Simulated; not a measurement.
Records of electronic-structure calculations.

```xyz
5
Lattice="3.182 0.000 0.000 -1.591 2.756 0.000 0.000 0.000 23.045" Properties=species:S:1:pos:R:3 subject="Nb2NOS MXene monolayer in a perpendicular field" method="plane-wave DFT, PBE-D3(BJ), built-in PAW (and 3 further levels or steps)" program="unnamed code" settings_of_one_run="cutoff 420 eV, 18×18×1 k-mesh, smearing width 0.02585 eV, 1 layers, stack Nb2NOS MXene monolayer, PAW set soft 2" cost="11 runs, 81 s in all on 4 threads of AMD EPYC 9R45 (Zen 5), shared host (the runs of this entry)" notes="The program’s warnings: xc potential rough in thin density. There is no gap over 0.03 eV, with or without the field. The first relaxation ran with spin and lost its moment, and the later runs have none; other magnetic states were not tried. Spin-orbit coupling is left out. The MXene’s terminations sit over the metal atoms of its far layer; the site over carbon or nitrogen, which some compounds prefer, was not run." gap_without_field="none" work_function_upper_face="5.48 eV" step_between_the_vacuum_levels="0.0570 eV" equivalent_conductor_thickness_atoms_held="6.53 Å" equivalent_conductor_thickness_atoms_relaxed="6.71 Å"
S     0.000    1.837    9.000
Nb    1.591    0.919   10.639
N     0.000    0.000   11.877
Nb    0.000    1.837   13.002
O     1.591    0.919   14.045
```

[Logs are printed without paths, hosts, clocks, repeated set-up lines and the standing remarks that a program may print on its own settings, such as how far it seeks lower states.]

[Hosts, paths, dates, database ids (printed as entryN), source tags and the programs' standing remarks are cut or masked in the printed files.]

[Maps of the electrostatic potential energy from the program leave out the sawtooth potential of an applied field or a dipole correction, so their vacuum need not be flat; planar profiles and work functions include it.]
